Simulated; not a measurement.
# Simulated STM of Ni(110)-(2x1)-S added row, part 3 of 3

Wanted: filled- and empty-state images of Ni(110)-(2x1)-S added row.

Plane-wave DFT, LDA, built-in PAW (the session's first sound run).

So far, work function, upper face (eV): step 2 (relaxation) 5.24; step 3 (band densities for the images) 5.23.

### Step 4. The same run with other settings

Level of this step: plane-wave DFT, LDA, built-in PAW; Tersoff-Hamann images.

A run with a changed input: it repeats the earlier run that gave the images with kpoints.mp_grid.grid from [18, 12, 1] to [4, 3, 1]; its output block differs too.

File input.yaml:

```yaml
crystal:
  lattice:
    - [3.52, 0.0, 0.0]
    - [0.0, 4.9780317396, 0.0]
    - [0.0, 0.0, 22.8780317396]
  atoms:
    - { symbol: Ni, position: [0.0, 0.0, 0.371535458], spin: 0.7 }
    - { symbol: Ni, position: [0.0, 0.5, 0.371535458], spin: 0.7 }
    - { symbol: Ni, position: [0.5, 0.25, 0.4259329669], spin: 0.7 }
    - { symbol: Ni, position: [0.5, 0.75, 0.4259329669], spin: 0.7 }
    - { symbol: Ni, position: [0.0, 0.0, 0.4715931324], spin: 0.7 }
    - { symbol: Ni, position: [0.0, 0.5, 0.4774397806], spin: 0.7 }
    - { symbol: Ni, position: [0.5, 0.258795032, 0.5297892431], spin: 0.7 }
    - { symbol: Ni, position: [0.5, 0.741204968, 0.5297892431], spin: 0.7 }
    - { symbol: Ni, position: [0.0, 0.0, 0.5705241984], spin: 0.7 }
    - { symbol: S, position: [0.5, 0.0, 0.6119093325] }
magnetization:
  spin_polarized: true
kpoints:
  mp_grid: { grid: [4, 3, 1] }
hamiltonian:
  xc: lda
scf:
  occupations: { method: fermi_dirac, width: 0.05 }
  convergence: { dr2_threshold: 1.0e-09 }
  n_extra_bands: 22
efield:
  axis: 3
  dipole_correction: true
  ramp_position: 0.97
  ramp_width: 0.06
output:
  band_densities: [{ e_range: [-0.5, 0] }, { e_range: [0, 0.5] }]
  write_potential: true
  write_density: true
  volumetric_format: npy
```

Launch:

```
$ dft run input.yaml --threads 4 --pin off --max-ram 6144MiB --backend cpu --events-out ev --progress --plain --runs-dir out
```

Numbers of over 12 decimals in the logs are rounded to 6 here.

Output:

```text
[...]
Crystal: 10 atoms, lattice volume = 400.884 Å³
Basis set: ecut = 420 eV, 7839 PW (Γ)
Bands: 106, of which v1, the nominal top of the filled ones, is band 84 counted from 1 (83 counted from 0)
Symmetry: 4 space group operations
k-points: 6 of 12
[...]
Starting moments: Σ|m| = 6.3 μB on 9 of 10 sites
[...]
SCF iter   1: F=—  HF=-52815.970680 eV  |F-HF|=—  |Δ(HF+E_count)|=         —  Δρ=2.82e-2 (↑2.82e-2 ↓2.59e-2)  dr2=1.31e1  dr2_m=1.15e0  M=5.808 μB ∫|m|=6.075 μB  β_m=1.00  ethr=3.10e-3  p=0.000 e·Å  D=9.51e-6 V/Å  ΔV_dip=-0.00 eV  dr2_dipole=1.02e-1  V_vac-E_F(+/−)=7.16/7.16 eV  ⟨swp⟩=10.2  Hψ=7023  notcnv=0  defer=61
[...]
SCF iter  21: F=-52825.501142 eV  HF=-52825.501142 eV  |F-HF|=1.46e-11  |Δ(HF+E_count)|=   9.64e-9  Δρ=9.12e-8 (↑1.41e-8 ↓9.12e-8)  dr2=6.69e-11  dr2_m=6.72e-12  M=5.105 μB ∫|m|=5.584 μB  ethr=1.00e-12  p=-0.042 e·Å  D=-1.89e-2 V/Å  ΔV_dip=0.43 eV  dr2_dipole=7.57e-12  V_vac-E_F(+/−)=5.24/4.80 eV  ⟨swp⟩=2.2  Hψ=3028  notcnv=0
SCF 1 converged in 21 iterations: F = -52825.501142 eV  dr2 = 6.69e-11
[...]
SCF converged after 21 iterations
Magnetization: 5.1049 μB (86.5525 up, 81.4475 down)
Absolute magnetization: 5.5887 μB (∫|ρ↑−ρ↓|, with the PAW one-centre terms)
[...]
Per-site moments (μB) at R_I (Å): [(0.717642, 0.944263), (0.813379, 0.999439), (0.659344, 0.980278), (0.659344, 0.980278), (0.668861, 0.933631), (0.681133, 0.999439), (0.410535, 0.939683), (0.410535, 0.939683), (0.180046, 0.824386), (0.028544, 0.824386)]
Free energy (F): -52825.501142 eV
[...]
Internal energy: -52825.365190 eV  (E = F + TS)
E sigma→0 (E₀):  -52825.433166 eV
Entropy (-TS):   -0.135952 eV (-13.595 meV/atom)
Fermi energy:    1.093786 eV
Dipole field:    D = -0.018917 V/Å  (p = -0.041909 e·Å, saw-weighted, corrected)
Work function:   Φ+ = 5.2366 eV   Φ− = 4.8038 eV
[...]
--- Band table (eV; the first three rows and the last of 12) ---
  k-point 0 ↑: bands = [... 80 lower, 0.5100, 0.5212, 0.6156, 0.7567, 0.9034, 0.9964, 1.7951, 2.1396, ... 18 higher]
  k-point 1 ↑: bands = [... 80 lower, 0.3610, 0.4442, 0.4976, 0.5184, 0.5680, 0.7284, 0.8485, 1.6166, ... 18 higher]
  k-point 2 ↑: bands = [... 80 lower, 0.5360, 0.5470, 0.5509, 0.6012, 0.7083, 0.8450, 1.1253, 2.1236, ... 18 higher]
  k-point 5 ↓: bands = [... 80 lower, 0.8666, 0.9425, 1.0204, 1.1280, 1.3664, 1.4548, 1.5561, 1.8063, ... 18 higher]
--- Band densities, each state counted as filled ---
  window                                       electrons  max residual (eV)  cut levels
  e_range: [-0.5, 0]                 2.250000 + 6.750000             2.4e-6           0
  e_range: [0, 0.5]                  1.083333 + 5.416667             6.0e-6           0
```

The job ended after 41 s (4 threads of Arm Neoverse V1, shared host; peak memory 1.3 GiB).

```csv
quantity,this run,earlier run,difference
"work function, upper face (eV)",5.237,5.235,0.0018
"work function, lower face (eV)",4.804,4.835,-0.031
dipole along the normal (e·Å),-0.04191,-0.03875,-0.0032
total moment (μB),5.105,4.812,0.29
decay constant at -0.5 V (Å⁻¹),1.315,1.311,0.0043
decay constant at +0.5 V (Å⁻¹),1.307,1.284,0.023
```

What moves beyond 0.01 in its unit (for the dipole 0.5 % and 5e-5 e·Å): dipole along the normal (-0.00315 e·Å), total moment (+0.293 μB), work function, lower face (-0.0307 eV) and decay constant at +0.5 V (+0.0232 Å⁻¹).

The change shows in the results, which are not taken further.

### Step 5. Varying the input: crystal.symmetry = {"detect": false}

Another changed input: it repeats the earlier run that gave the images with crystal.symmetry to detect: false; its output block differs too.

Changes to input.yaml since step 4:

```diff
@@ -16,2 +16,3 @@
     - { symbol: S, position: [0.5, 0.0, 0.6119093325] }
+  symmetry: { detect: false }
 magnetization:
@@ -19,3 +20,3 @@
 kpoints:
-  mp_grid: { grid: [4, 3, 1] }
+  mp_grid: { grid: [18, 12, 1] }
 hamiltonian:
```

Output:

```text
[...]
Crystal: 10 atoms, lattice volume = 400.884 Å³
Basis set: ecut = 420 eV, 7839 PW (Γ)
Bands: 106, of which v1, the nominal top of the filled ones, is band 84 counted from 1 (83 counted from 0)
Symmetry: 1 space group operations
k-points: 110 of 216 (time reversal used)
[...]
Starting moments: Σ|m| = 6.3 μB on 9 of 10 sites
[...]
SCF iter   1: F=—  HF=-52816.071786 eV  |F-HF|=—  |Δ(HF+E_count)|=         —  Δρ=2.85e-2 (↑2.85e-2 ↓2.81e-2)  dr2=1.30e1  dr2_m=1.38e0  M=6.128 μB ∫|m|=6.404 μB  β_m=1.00  ethr=3.10e-3  p=0.000 e·Å  D=9.51e-6 V/Å  ΔV_dip=-0.00 eV  dr2_dipole=9.28e-2  V_vac-E_F(+/−)=7.17/7.17 eV  ⟨swp⟩=10.3  Hψ=127610  notcnv=0  defer=1236
[...]
SCF iter  20: F=-52825.469817 eV  HF=-52825.469817 eV  |F-HF|=9.46e-11  |Δ(HF+E_count)|=  1.67e-10  Δρ=5.65e-8 (↑1.75e-8 ↓5.65e-8)  dr2=3.49e-11  dr2_m=1.92e-12  M=4.812 μB ∫|m|=5.263 μB  ethr=1.00e-12  p=-0.039 e·Å  D=-1.75e-2 V/Å  ΔV_dip=0.40 eV  dr2_dipole=6.33e-12  V_vac-E_F(+/−)=5.23/4.83 eV  ⟨swp⟩=1.4  Hψ=47888  notcnv=0
SCF 1 converged in 20 iterations: F = -52825.469817 eV  dr2 = 3.49e-11
[...]
WARN: The input density's exchange-correlation potential varies sharply where the density is thin. Do not read a vacuum level from v_tot or v_xc, or from such a field of the output density. On a cell that repeats whose density bears no net charge and no dipole along the vacuum's axis use v_es (v_loc + v_h of the components); under efield.dipole_correction with no amplitude use v_es + v_field, which holds any external [...]
SCF converged after 20 iterations
[...]
Magnetization: 4.8116 μB (86.4058 up, 81.5942 down)
Absolute magnetization: 5.2673 μB (∫|ρ↑−ρ↓|, with the PAW one-centre terms)
[...]
Per-site moments (μB) at R_I (Å): [(0.720638, 0.944263), (0.781132, 0.999439), (0.633044, 0.980278), (0.633044, 0.980278), (0.649318, 0.933631), (0.648204, 0.999439), (0.367834, 0.939683), (0.367834, 0.939683), (0.119748, 0.824386), (0.017810, 0.824386)]
Free energy (F): -52825.469817 eV
[...]
Internal energy: -52825.320998 eV  (E = F + TS)
E sigma→0 (E₀):  -52825.395408 eV
Entropy (-TS):   -0.148819 eV (-14.882 meV/atom)
Fermi energy:    1.083606 eV
Dipole field:    D = -0.017491 V/Å  (p = -0.038751 e·Å, saw-weighted, corrected)
Work function:   Φ+ = 5.2347 eV   Φ− = 4.8345 eV
[...]
--- Band table (eV; the first three rows and the last of 220) ---
  k-point 0 ↑: bands = [... 80 lower, 0.5174, 0.5192, 0.6374, 0.7711, 0.9109, 0.9917, 1.7941, 2.1360, ... 18 higher]
  k-point 1 ↑: bands = [... 80 lower, 0.4975, 0.5212, 0.6205, 0.7433, 0.8587, 1.0081, 1.6636, 1.8405, ... 18 higher]
  k-point 2 ↑: bands = [... 80 lower, 0.4780, 0.5166, 0.5806, 0.7208, 0.7572, 0.9684, 1.1732, 1.9442, ... 18 higher]
  k-point 109 ↓: bands = [... 80 lower, 0.8414, 0.9851, 0.9952, 1.1093, 1.3778, 1.4329, 1.6560, 1.6835, ... 18 higher]
--- Band densities, each state counted as filled ---
  window                                       electrons  max residual (eV)  cut levels
  e_range: [-0.5, 0]                 2.592593 + 6.615741             2.6e-6           0
  e_range: [0, 0.5]                  1.217593 + 5.203704             2.5e-4           0
```

Wall time 12 min (4 threads); peak memory 4.5 GiB; 48 min of CPU time.

```csv
quantity,this run,earlier run,difference
"work function, upper face (eV)",5.235,5.235,-1.4e-5
"work function, lower face (eV)",4.835,4.835,2.1e-5
dipole along the normal (e·Å),-0.03875,-0.03875,3.4e-6
total moment (μB),4.812,4.812,-1.8e-6
decay constant at -0.5 V (Å⁻¹),1.311,1.311,3.4e-7
decay constant at +0.5 V (Å⁻¹),1.284,1.284,-2.6e-6
```

Nothing in the table moves by 0.01 in its unit (for the dipole 0.5 % and 5e-5 e·Å).

### Step 6. Results

```yaml
work_function: 5.23 eV
filled_states_sample_bias_minus_0p1_v_setpoint_the_mean_density_at_4_a: corrugation 0.65 Å, highest over S
filled_states_sample_bias_minus_0p5_v_setpoint_the_mean_density_at_4_a: corrugation 0.71 Å, highest over S
filled_states_sample_bias_minus_1_v_setpoint_the_mean_density_at_4_a: corrugation 0.78 Å, highest over S
empty_states_sample_bias_plus_0p1_v_setpoint_the_mean_density_at_4_a: corrugation 0.70 Å, highest over S
empty_states_sample_bias_plus_0p5_v_setpoint_the_mean_density_at_4_a: corrugation 0.62 Å, highest over S
empty_states_sample_bias_plus_1_v_setpoint_the_mean_density_at_4_a: corrugation 0.74 Å, highest over S
```

The bright spots lie over S in the filled states and over S in the empty states, with corrugations from 0.62 to 0.78 Å. Between 3 and 5 Å the density falls as exp(−2κz) with κ from 1.24 to 1.37 Å⁻¹, so the current drops by a factor of 12 to 15 per ångström. A spin-polarised tip changes the corrugation; over all biases run the largest change is from 0.71 to 0.68 Å. Windows of 0.1 eV or less hold few states of the mesh, so their images are sensitive to sampling. The Tersoff-Hamann model takes an s-wave tip and leaves out forces between tip and sample. Images nearer than 3 Å are at the edge of what it can describe. The in-plane cell was held at the value typed in, not relaxed. The magnetic order is the one reached from the typed start; other orders were not compared.

[Logs are printed without paths, hosts, clocks, repeated set-up lines and the standing remarks that a program may print on its own settings, such as how far it seeks lower states.]

[Hosts, paths, dates, database ids (printed as entryN), source tags and the programs' standing remarks are cut or masked in the printed files.]
